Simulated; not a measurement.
**LiCaCl3 (model cell, started as cubic perovskite with Ca in the octahedra): following an unstable mode**

Aim: this structure of LiCaCl3 (model cell, started as cubic perovskite with Ca in the octahedra) is to be tested for unstable modes, and one is followed downhill.

Calculated with an electronic-structure code; DFT PBEsol, scalar-relativistic, plane waves, PAW; PAW set soft_1.

The structure was built from a prototype and need not be the compound's stable phase.

## Step 1: The starting structure

The structure is cubic, space group Pm-3m (No. 221). Conventional cell: a = 5.267 Å, b = 5.267 Å, c = 5.267 Å, α = 90.00°, β = 90.00°, γ = 90.00°. Nearest to Li lie 12 Cl at 3.72 Å. Nearest to Ca lie 6 Cl at 2.63 Å. Cl has 2 Ca at 2.63 Å nearest. Farther neighbours and most contacts between anions are not listed.

## Step 2: Phonons on a q mesh

The cell comes from relaxations at this level that are not shown. Stability and thermal properties need the whole zone. Linear response on a 2×2×2 q mesh gives force constants as far as a supercell of that size would, and the tensors from the zone-centre run are typed in so that the long-range dipole term is interpolated apart.

Contents of input.yaml:

```yaml
crystal:
  lattice:
    - [5.2669287819, 0.0, 0.0]
    - [0.0, 5.2669287819, 0.0]
    - [0.0, 0.0, 5.2669287819]
  atoms:
    - { symbol: Li, position: [0.0, 0.0, 0.0] }
    - { symbol: Ca, position: [0.5, 0.5, 0.5] }
    - { symbol: Cl, position: [0.5, 0.5, 0.0] }
    - { symbol: Cl, position: [0.5, 0.0, 0.5] }
    - { symbol: Cl, position: [0.0, 0.5, 0.5] }
kpoints:
  mp_grid: { grid: [4, 4, 4] }
hamiltonian:
  xc: pbesol
  pseudopotentials: { kind: paw, paw: { folder: soft_1 }, xc_functional: pbe }
scf:
  occupations: { method: fixed }
output:
  eigenvalues: true
phonons:
  method: dfpt
  qmesh: [2, 2, 2]
  temperatures: { t_max: 1000, t_step: 50 }
  qpath:
    path:
      - [[0.0, 0.0, 0.0], [0.0, 0.5, 0.0], [0.5, 0.5, 0.0], [0.0, 0.0, 0.0], [0.5, 0.5, 0.5], [0.0, 0.5, 0.0]]
      - [[0.5, 0.5, 0.5], [0.5, 0.5, 0.0]]
    npoints: 10
  non_analytic_term:
    high_frequency_dielectric_tensor: [[2.6363, 0.0, 0.0], [0.0, 2.6363, 0.0], [0.0, 0.0, 2.6363]]
    born_effective_charges:
      - { species: Li, tensor: [[1.3468, 0.0, 0.0], [0.0, 1.3468, 0.0], [0.0, 0.0, 1.3468]] }
      - { species: Ca, tensor: [[2.3743, 0.0, 0.0], [0.0, 2.3743, 0.0], [0.0, 0.0, 2.3743]] }
      - { species: Cl, tensor: [[-0.8776, 0.0, 0.0], [0.0, -0.8776, 0.0], [0.0, 0.0, -1.9659]] }
      - { species: Cl, tensor: [[-0.8776, 0.0, 0.0], [0.0, -1.9659, 0.0], [0.0, 0.0, -0.8776]] }
      - { species: Cl, tensor: [[-1.9659, 0.0, 0.0], [0.0, -0.8776, 0.0], [0.0, 0.0, -0.8776]] }
    source: "zone-centre run at this cell"
```

Run with:

```bash
$ dft run input.yaml --threads 4 --pin off --max-ram 16384MiB --backend cpu --events-out ev --progress --plain --runs-dir out
```

Numbers of over 12 decimals in the logs are rounded to 6 here.

What it wrote:

```text
Engine: dft, aarch64-unknown-linux-gnu
Pseudopotentials: kind: paw
Pseudopotential: Li, paw, valence charge 3, recommended cutoff 420 eV (normal), soft_1/Li.paw
Pseudopotential: Ca, paw, valence charge 10, recommended cutoff 420 eV (normal), soft_1/Ca.paw
Pseudopotential: Cl, paw, valence charge 7, recommended cutoff 420 eV (normal), soft_1/Cl.paw
Functional definition: PBEsol
  exchange = pbesol_x
  correlation = pbesol_c
Crystal: 5 atoms, lattice volume = 146.107 Å³
Basis set: ecut = 420 eV, 2897 PW (Γ), exchange–correlation on 72×72×72 points (8 copies of the dense FFT grid, shifted against one another)
Bands: 22, of which v1, the nominal top of the filled ones, is band 17 counted from 1 (16 counted from 0)
Symmetry: 48 space group operations
k-points: 10 of 64
Non-local potential: Li, projectors of the file, l = 0: 3, l = 1: 2, l = 2: 1
Non-local potential: Ca, projectors of the file, l = 0: 3, l = 1: 2, l = 2: 2
Non-local potential: Cl, projectors of the file, l = 0: 2, l = 1: 2, l = 2: 1
PAW form: soft (Blöchl's): semilocal exchange-correlation on the pseudo side does not see the compensation charge
PAW frozen core: Ca, regenerated for the run's functional, and the local potential with it (the file was generated under x = pbe(κ = 0.804, μ = 0.219515), c = pbe(β = 0.066725))
PAW frozen core: Cl, regenerated for the run's functional, and the local potential with it (the file was generated under x = pbe(κ = 0.804, μ = 0.219515), c = pbe(β = 0.066725))
PAW one-centre angular grid: Li, 110 points (default); XC on 64 Gauss nodes
PAW one-centre angular grid: Ca, 110 points (default); XC on 64 Gauss nodes
PAW one-centre angular grid: Cl, 110 points (default); XC on 64 Gauss nodes
Initial density: superposition of atomic densities (chi_scale 0.1, normalization cell), built separately for each of the 2 bonded fragments (scf.initial_density.interfragment_charge_transfer: auto; true builds it for the cell as a whole; a typed value also counts as a typed key of the start: scf.initial_density.chi_scale says what that changes, if anything)
Initial wavefunctions: pseudopotential atomic-orbital guess
Functional: x = pbesol(κ = 0.804, μ = 0.123457), c = pbesol(β = 0.046)
SCF iter   1: F=—  HF=-5191.874537 eV  |F-HF|=—  |Δ(HF+E_count)|=         —  Δρ=4.99e-2  dr2=9.18e0  ethr=3.10e-3  ⟨swp⟩=6.1  Hψ=1124  notcnv=0  defer=22
preconditioner: auto → Resta (q_TF=auto, 2.140 Å⁻¹)  ε∞=4.4  [insulator: Δε(μ)=2.151 eV  Ē_g=8.133 eV  n_scr=26 (ndim 8)  ℏωp=15.0 eV  f_vac=0.000  ε∞_Penn≈4.4]
SCF iter   2: F=—  HF=-5189.181412 eV  |F-HF|=—  |Δ(HF+E_count)|=    2.69e0  Δρ=1.62e-2  dr2=1.59e0  ethr=3.10e-3  ⟨swp⟩=4.8  Hψ=648  notcnv=0  defer=18
SCF iter   3: F=—  HF=-5188.631300 eV  |F-HF|=—  |Δ(HF+E_count)|=   5.50e-1  Δρ=7.89e-3  dr2=4.20e-1  ethr=3.10e-3  ⟨swp⟩=3.6  Hψ=434  notcnv=0  defer=20
SCF iter   4: F=—  HF=-5188.477340 eV  |F-HF|=—  |Δ(HF+E_count)|=   1.54e-1  Δρ=2.06e-3  dr2=2.22e-2  ethr=1.24e-3  ⟨swp⟩=4.0  Hψ=456  notcnv=0  defer=21
SCF iter   5: F=—  HF=-5188.481002 eV  |F-HF|=—  |Δ(HF+E_count)|=   3.66e-3  Δρ=7.99e-4  dr2=1.96e-3  ethr=6.52e-5  ⟨swp⟩=3.7  Hψ=427  notcnv=0  defer=27
SCF iter   6: F=—  HF=-5188.482094 eV  |F-HF|=—  |Δ(HF+E_count)|=   1.09e-3  Δρ=1.61e-4  dr2=5.57e-5  ethr=5.76e-6  ⟨swp⟩=4.4  Hψ=421  notcnv=0  defer=30
SCF iter   7: F=—  HF=-5188.482162 eV  |F-HF|=—  |Δ(HF+E_count)|=   6.74e-5  Δρ=3.10e-5  dr2=2.91e-6  ethr=1.64e-7  ⟨swp⟩=2.1  Hψ=362  notcnv=0  defer=26
SCF iter   8: F=—  HF=-5188.482160 eV  |F-HF|=—  |Δ(HF+E_count)|=   1.38e-6  Δρ=7.20e-6  dr2=1.21e-7  ethr=8.56e-9  ⟨swp⟩=2.1  Hψ=386  notcnv=0  defer=23
SCF iter   9: F=—  HF=-5188.482160 eV  |F-HF|=—  |Δ(HF+E_count)|=   2.84e-7  Δρ=1.63e-6  dr2=6.12e-9  ethr=3.56e-10  ⟨swp⟩=2.2  Hψ=353  notcnv=0  defer=23
SCF iter  10: F=—  HF=-5188.482160 eV  |F-HF|=—  |Δ(HF+E_count)|=   1.59e-8  Δρ=4.06e-7  dr2=2.63e-10  ethr=1.80e-11  ⟨swp⟩=2.0  Hψ=367  notcnv=0  defer=23
SCF iter  11: F=—  HF=-5188.482160 eV  |F-HF|=—  |Δ(HF+E_count)|=   1.13e-9  Δρ=1.00e-7  dr2=1.45e-11  ethr=1.00e-12  ⟨swp⟩=2.1  Hψ=319  notcnv=0  defer=23
SCF iter  12: F=-5188.482160 eV  HF=-5188.482160 eV  |F-HF|=3.64e-12  |Δ(HF+E_count)|=  2.55e-11  Δρ=2.25e-8  dr2=9.04e-13  ethr=1.00e-12  ⟨swp⟩=15.7  Hψ=1720  notcnv=0
SCF 1 converged in 12 iterations: F = -5188.482160 eV  dr2 = 9.04e-13
  greatest PAW one-centre occupation: 0.999 electrons in one spin orbital (limit 2), on the Li atom at site 0 (counted from 0), in its partial waves of l = 0
NSCF: frozen V_eff on 10 k-points
NSCF: frozen V_eff on 27 k-points
DFPT response loops at q = (0, 0, 0) (fractional): preconditioner auto → none (the input reference at scf.mixing.eps_inf says where Resta's filter doesn't serve); β = 0.50; Broyden in place of MSR1
NSCF: frozen V_eff on 54 k-points
DFPT response loops at q = (0, 0, -0.5) (fractional): mixed as the last ones told, above
NSCF: frozen V_eff on 54 k-points
DFPT response loops at q = (0, -0.5, -0.5) (fractional): mixed as the last ones told, above
NSCF: frozen V_eff on 54 k-points
DFPT response loops at q = (-0.5, -0.5, -0.5) (fractional): mixed as the last ones told, above
SCF converged after 12 iterations
Free energy (F): -5188.482160 eV
Harris-Foulkes:  -5188.482160 eV  (|F-HF|=3.64e-12)
Internal energy: -5188.482160 eV  (E = F + TS)
E sigma→0 (E₀):  -5188.482160 eV
Fermi energy:    0.561176 eV
--- Per-component energies (eV) ---
  E_band       = -358.077582
  E_kinetic    = 728.172877
  E_local      = -2141.323531  (includes V_loc(G=0)·N_el)
  E_nonlocal   = 166.028241
  E_hartree    = 752.998425
  E_xc         = -455.164283
  E_vxc        = -518.281117  (∫ρ·V_xc dr)
  E_paw        = -2791.342210  (= ΣΔE_a)
  E_vpaw       = -98.671467  (= ΣTr[D̂ρ^β])
  E_aug_tail   = 0.000570  (compensation charges beyond the density's cutoff)
  E_ewald      = -1448.206341
  E_core_change = 0.354091  (= ΣΔE_core)
  E_smearing   = -0.000000  (= −TS)
  E_closure    = 0.000000  (closes the sum)
  Σ components = -5188.482160   (vs F -5188.482160, Δ=0.00e0)
--- Band table (eV; the first three rows and the last of 10) ---
  k-point 0: bands = [... 13 lower, -0.0198, 0.2452, 0.2452, 0.2452, 4.2989, 6.1993, 6.1993, 6.1993, ... 1 higher]
  k-point 1: bands = [... 13 lower, -0.1766, -0.0913, 0.1843, 0.1843, 4.8425, 6.2515, 6.6854, 6.6854, ... 1 higher]
  k-point 2: bands = [... 13 lower, -0.4351, -0.1600, 0.1688, 0.1688, 5.8938, 6.1255, 6.3063, 7.1887, ... 1 higher]
  k-point 9: bands = [... 13 lower, -0.9588, 0.5612, 0.5612, 0.5612, 5.2637, 8.2524, 8.2524, 8.2524, ... 1 higher]
--- Phonons (Γ-DFPT): 4 representative perturbations + reference (Σ response iterations 12) ---
  ASR residual: 1.294e-4 → 0.000e0 eV/Å²; symmetrization residual: 6.354e-7 eV/Å²
  ASR residual per site (eV/Å²): 3.76e-5 1.29e-4 6.64e-5 6.64e-5 6.64e-5
  Γ frequencies (cm⁻¹): -180.68 -180.68 -180.68 -42.12 -42.12 -42.12 0.00 0.00 0.00 105.76 105.76 105.76 301.03 301.03 301.03
--- Phonons (arbitrary-q DFPT): 4 irreducible q on the 2×2×2 mesh ---
  q = [0.0000, 0.0000, 0.0000] (star 1, of the zone-centre solve; hermiticity 1.71e-7, symmetrization 5.17e-13): -180.68 -180.68 -180.68 -42.12 -42.12 -42.12 -0.00 0.00 0.00 105.76 105.76 105.76 301.03 301.03 301.03
  q = [0.0000, 0.0000, -0.5000] (star 3, 9 solved perturbations in 216 linear systems a pass and spin channel, the states on 27 of 64 k-point pairs; hermiticity 6.91e-7, symmetrization 3.47e-7): -171.21 -171.21 -43.30 -43.30 -31.59 60.19 60.19 75.79 86.21 88.02 88.02 248.75 286.28 300.70 300.70
  q = [0.0000, -0.5000, -0.5000] (star 3, 9 solved perturbations in 216 linear systems a pass and spin channel, the states on 27 of 64 k-point pairs; hermiticity 2.88e-7, symmetrization 1.44e-7): -160.48 -160.48 -157.95 -86.29 25.41 25.41 83.64 91.90 91.90 99.74 240.21 254.55 254.55 286.53 300.42
  q = [-0.5000, -0.5000, -0.5000] (star 1, 4 solved perturbations in 81 linear systems a pass and spin channel, the states on 27 of 64 k-point pairs; hermiticity 4.52e-8, symmetrization 1.79e-8): -178.27 -178.27 -178.27 -86.48 -86.48 -86.48 123.54 123.54 123.54 239.64 239.64 244.61 244.61 244.61 294.84
  sum rule: each row above includes the acoustic sum rule's correction from the zone centre's row sums; it moved no ω² by more than (1.21 cm⁻¹)²
  mesh force constants: q→R imaginary residual 3.84e-18; ASR residual 1.294e-4 → 0.000e0 eV/Å²; symmetrization residual 3.553e-15 eV/Å²
  interpolated dispersion: 63 rows × 15 modes
  density of states and harmonic sums: on the 12×12×12 q-mesh, interpolated from the force constants of a 2×2×2 supercell (with the dipole–dipole term of supplied tensors)
  largest difference from the sums on the solved wave vectors: F 8.73e-2 eV, S 1.07e-4 and C_V 3.65e-5 eV/K
  zero-point energy: 0.103071 eV/cell   skipped modes (ω ≤ 0): 464, of them read as no rigid motion or as one in doubt: 461 (5.477e0 modes/cell left out, lowest -180.68 cm⁻¹)   left out of the sums: 3.65e-1 of the cell's modes: C_V's classical limit lies that fraction below 3 k_B per atom; for a crystal, a wire or a layer, F and S can be off by more, and a phonons.interpolated_qmesh denser along its periods is the remedy for the sampling
```

Wall time 53 s (4 threads of Arm Neoverse V1, shared host); peak memory 0.64 GiB.

A gap read on the k-mesh alone can miss the band edges.

This step gave:

- gap on the k-mesh: 3.738 eV
- volume per atom: 29.22 Å³
- sum-rule residual before enforcement: 1.29e-4 eV/Å²
- lowest frequency on the path: -180.7 cm⁻¹
- point group: m-3m
- highest frequency on the path or at a solved wavevector: 360.8 cm⁻¹
- highest optical mode at the zone centre (no LO-TO term): 301.0 cm⁻¹
- lowest optical zone-centre mode: -180.7 cm⁻¹
- lowest mode on the q mesh (acoustic modes at Γ apart): -180.7 cm⁻¹

Frequencies (cm⁻¹) solved at each irreducible wavevector; negative means imaginary. Frequencies by wavevector, by row:

| q in reciprocal lattice units | star | mode 1 | mode 2 | mode 3 | mode 4 | mode 13 | mode 14 | mode 15 |
| --- | --- | --- | --- | --- | --- | --- | --- | --- |
| 0 0 0 | 1 | -180.7 | -180.7 | -180.7 | -42.1 | 301 | 301 | 301 |
| 0 0 -0.5 | 3 | -171.2 | -171.2 | -43.3 | -43.3 | 286.3 | 300.7 | 300.7 |
| 0 -0.5 -0.5 | 3 | -160.5 | -160.5 | -157.9 | -86.3 | 254.6 | 286.5 | 300.4 |
| -0.5 -0.5 -0.5 | 1 | -178.3 | -178.3 | -178.3 | -86.5 | 244.6 | 244.6 | 294.8 |

Interpolated from a 2×2×2 q mesh, with the LO-TO term (at Γ the limit along the path; where Γ stands inside the path, tables give the limit on arrival). Phonon branches along the path, in cm⁻¹:

| point | branch 1 | branch 2 | branch 3 | branch 4 | branch 12 | branch 13 | branch 14 | branch 15 |
| --- | --- | --- | --- | --- | --- | --- | --- | --- |
| Γ | -181 | -181 | -60 | -42 | 116 | 301 | 301 | 361 |
| halfway | -176 | -176 | -40 | -40 | 166 | 301 | 301 | 338 |
| X | -171 | -171 | -43 | -43 | 249 | 286 | 301 | 301 |
| halfway | -166 | -165 | -119 | -68 | 252 | 261 | 301 | 310 |
| M | -160 | -160 | -158 | -86 | 255 | 255 | 286 | 300 |
| halfway | -171 | -164 | -105 | -60 | 170 | 284 | 301 | 335 |
| Γ | -181 | -181 | -60 | -42 | 116 | 301 | 301 | 361 |
| halfway | -168 | -168 | -123 | -65 | 175 | 284 | 284 | 333 |
| R | -178 | -178 | -178 | -86 | 245 | 245 | 245 | 295 |
| halfway | -172 | -162 | -145 | -73 | 250 | 256 | 285 | 316 |
| X | -171 | -171 | -43 | -43 | 249 | 286 | 301 | 301 |
| jump to R | -178 | -178 | -178 | -86 | 245 | 245 | 245 | 295 |
| halfway | -169 | -169 | -169 | -86 | 249 | 249 | 269 | 306 |
| M | -160 | -160 | -158 | -86 | 255 | 255 | 286 | 300 |

Symmetry leaves 4 wavevectors to solve. The lowest mode among them, the acoustic zeros apart, lies at Γ and is imaginary, 180.7i cm⁻¹, so the energy falls along it.

## Step 3: The mode frozen in, largest atomic shift 0 Å

The mode followed lies at q = (-0.5, -0.5, -0.5) with frequency 178.3i cm⁻¹ and is 3-fold degenerate, one of the unstable modes though not the softest. At small amplitude the distorted cell has space group no. 139 by a symmetry search on the positions. The undistorted cell that holds it gives the zero of energy on the same k mesh.

System of this step: LiCaCl3 (model cell, started as cubic perovskite with Ca in the octahedra). It takes space group Pm-3m (No. 221, cubic). The conventional cell has a = 5.267 Å, b = 5.267 Å, c = 5.267 Å, α = 90.00°, β = 90.00°, γ = 90.00°. Li has 12 Cl at 3.72 Å nearest. Nearest to Ca lie 6 Cl at 2.63 Å. Nearest to Cl lie 2 Ca at 2.63 Å. Farther neighbours and most contacts between anions are not listed.

Contents of input.yaml:

```yaml
crystal:
  lattice:
    - [5.2669287819, 5.2669287819, 0.0]
    - [5.2669287819, 0.0, 5.2669287819]
    - [5.2669287819, 0.0, -5.2669287819]
  atoms:
    - { symbol: Li, position: [0.0, 0.5, 0.5] }
    - { symbol: Li, position: [0.0, 0.0, 0.0] }
    - { symbol: Ca, position: [0.5, 0.25, 0.75] }
    - { symbol: Ca, position: [0.5, 0.75, 0.25] }
    - { symbol: Cl, position: [0.5, 0.5, 0.5] }
    - { symbol: Cl, position: [0.5, 0.0, 0.0] }
    - { symbol: Cl, position: [0.0, 0.0, 0.5] }
    - { symbol: Cl, position: [0.0, 0.5, 0.0] }
    - { symbol: Cl, position: [0.5, 0.0, 0.5] }
    - { symbol: Cl, position: [0.5, 0.5, 0.0] }
kpoints:
  mp_grid: { grid: [4, 4, 4] }
hamiltonian:
  xc: pbesol
  pseudopotentials: { kind: paw, paw: { folder: soft_1 }, xc_functional: pbe }
scf:
  occupations: { method: gaussian, width: 0.02 }
output:
  forces: true
  stress: true
  eigenvalues: true
```

What it wrote:

```text
[...]
Crystal: 10 atoms, lattice volume = 292.215 Å³
Basis set: ecut = 420 eV, 5769 PW (Γ), exchange–correlation on 100×100×100 points (8 copies of the dense FFT grid, shifted against one another)
Bands: 44, of which v1, the nominal top of the filled ones, is band 34 counted from 1 (33 counted from 0)
Symmetry: 96 space group operations
[...]
k-points: 8 of 64
[...]
k-point 0: bands = [... 30 lower, 0.2451, 0.5611, 0.5611, 0.5611, 4.2989, 5.2637, 6.1995, 6.1995, ... 3 higher]
  k-point 1: bands = [... 30 lower, 0.1655, 0.4139, 0.4139, 0.4675, 4.7151, 5.5315, 6.4233, 6.5048, ... 3 higher]
  k-point 2: bands = [... 30 lower, 0.1854, 0.1854, 0.2546, 0.2546, 5.5572, 5.5572, 6.5712, 6.5712, ... 3 higher]
  k-point 7: bands = [... 30 lower, -0.0558, -0.0558, 0.2974, 0.2974, 6.0256, 6.0256, 6.6083, 6.6083, ... 3 higher]
[key lines of the parts left out:]
SCF converged after 9 iterations
Free energy (F): -10376.965026 eV
Fermi energy:    2.430054 eV
P = ⅓ Tr σ = -0.0073 GPa (-0.073 kbar)
```

Wall time 2.4 s (4 threads); peak memory 0.65 GiB.

This step gave:

```
pressure                         : -0.007317 GPa
energy from the undistorted cell : 0 meV/atom
```

At this level the gap is 3.74 eV on the k-mesh of the self-consistent run, which can miss the band edges.

## Step 4: The mode frozen in, largest atomic shift 0.6 Å

The atoms are moved along the unstable eigenvector, the largest shift by 0.6 Å, with the cell fixed.

input.yaml, the sections that differ from step 3:

```yaml
crystal:
  lattice:
    - [5.2669287819, 5.2669287819, 0.0]
    - [5.2669287819, 0.0, 5.2669287819]
    - [5.2669287819, 0.0, -5.2669287819]
  atoms:
    - { symbol: Li, position: [-0.1139183811, 0.5569591905, 0.5569591905] }
    - { symbol: Li, position: [0.1139183811, -0.0569591905, -0.0569591905] }
    - { symbol: Ca, position: [0.5, 0.25, 0.75] }
    - { symbol: Ca, position: [0.5, 0.75, 0.25] }
    - { symbol: Cl, position: [0.5, 0.5069815476, 0.5069815476] }
    - { symbol: Cl, position: [0.5, -0.0069815476, -0.0069815476] }
    - { symbol: Cl, position: [0.0, 0.0, 0.5] }
    - { symbol: Cl, position: [0.0, 0.5, 0.0] }
    - { symbol: Cl, position: [0.5, -0.0069815476, 0.5069815476] }
    - { symbol: Cl, position: [0.5, 0.5069815476, -0.0069815476] }
# kpoints, hamiltonian, scf, output: as in step 3
```

What it wrote:

```text
[...]
Crystal: 10 atoms, lattice volume = 292.215 Å³
Basis set: ecut = 420 eV, 5769 PW (Γ), exchange–correlation on 100×100×100 points (8 copies of the dense FFT grid, shifted against one another)
Bands: 44, of which v1, the nominal top of the filled ones, is band 34 counted from 1 (33 counted from 0)
Symmetry: 16 space group operations
[...]
k-points: 13 of 64
[...]
k-point 0: bands = [... 30 lower, 0.1801, 0.3907, 0.5182, 0.5182, 4.4610, 5.4748, 6.1107, 6.1141, ... 4 higher]
  k-point 1: bands = [... 30 lower, 0.1229, 0.2628, 0.3729, 0.4124, 4.8704, 5.7312, 6.3508, 6.4156, ... 4 higher]
  k-point 2: bands = [... 30 lower, 0.1457, 0.1520, 0.1853, 0.2181, 5.6611, 5.7501, 6.5854, 6.6668, ... 4 higher]
  k-point 12: bands = [... 30 lower, -0.2774, 0.0066, 0.0066, 0.3840, 6.0356, 6.0871, 6.2097, 6.3724, ... 4 higher]
[key lines of the parts left out:]
SCF converged after 10 iterations
Free energy (F): -10377.277263 eV
Fermi energy:    2.489626 eV
P = ⅓ Tr σ = 0.0279 GPa (0.279 kbar)
```

Elapsed: 4 s, on 4 threads; peak memory 0.68 GiB.

Numbers from this step:

| Quantity | Value |
| --- | --- |
| pressure | 0.02791 GPa |
| gap on the k-mesh | 3.943 eV |
| energy from the undistorted cell | -31.22 meV/atom |

The energy, extrapolated to zero smearing, is -31.22 meV/atom against the undistorted cell.

The run ends at a pressure of 0.03 GPa, with forces up to 0.41 eV/Å.

## Step 5: Energy along the mode, all amplitudes (two of the runs are shown above)

An imaginary frequency means negative curvature, so the energy should fall and then rise again as anharmonic terms take over.

This step gave:

* depth at the lowest point sampled: 31.22 meV/atom
* largest atomic shift at that point: 0.6 Å

Table of energy from the parent by largest atomic shift:

| largest atomic shift (Å) | energy from the parent (meV/atom) |
| --- | --- |
| 0.000 | 0 |
| 0.040 | -0.15 |
| 0.080 | -0.598 |
| 0.140 | -1.83 |
| 0.220 | -4.48 |
| 0.320 | -9.38 |
| 0.450 | -18.2 |
| 0.600 | -31.2 |

Displacement at unit largest shift by atom:

| atom | x (Å) | y (Å) | z (Å) | size |
| --- | --- | --- | --- | --- |
| Li1 | 0.00 | -1.00 | 0.00 | 1.00 |
| Li2 | 0.00 | 1.00 | 0.00 | 1.00 |
| Ca3 | 0.00 | 0.00 | 0.00 | 0.00 |
| Ca4 | 0.00 | 0.00 | 0.00 | 0.00 |
| Cl5 | 0.12 | 0.00 | 0.00 | 0.12 |
| Cl6 | -0.12 | 0.00 | 0.00 | 0.12 |
| Cl7 | 0.00 | 0.00 | 0.00 | 0.00 |
| Cl8 | 0.00 | 0.00 | 0.00 | 0.00 |
| Cl9 | 0.00 | 0.00 | -0.12 | 0.12 |
| Cl10 | 0.00 | 0.00 | 0.12 | 0.12 |

The lowest of the steps tried is the last one, at 0.6 Å, 31.2 meV/atom below the parent; the bottom of the well need not coincide with a step.

[end of part 1 of 3]

[Logs are printed without paths, hosts, clocks, repeated set-up lines and the standing remarks that a program may print on its own settings, such as how far it seeks lower states.]

[Hosts, paths, dates, database ids (printed as entryN), source tags and the programs' standing remarks are cut or masked in the printed files.]
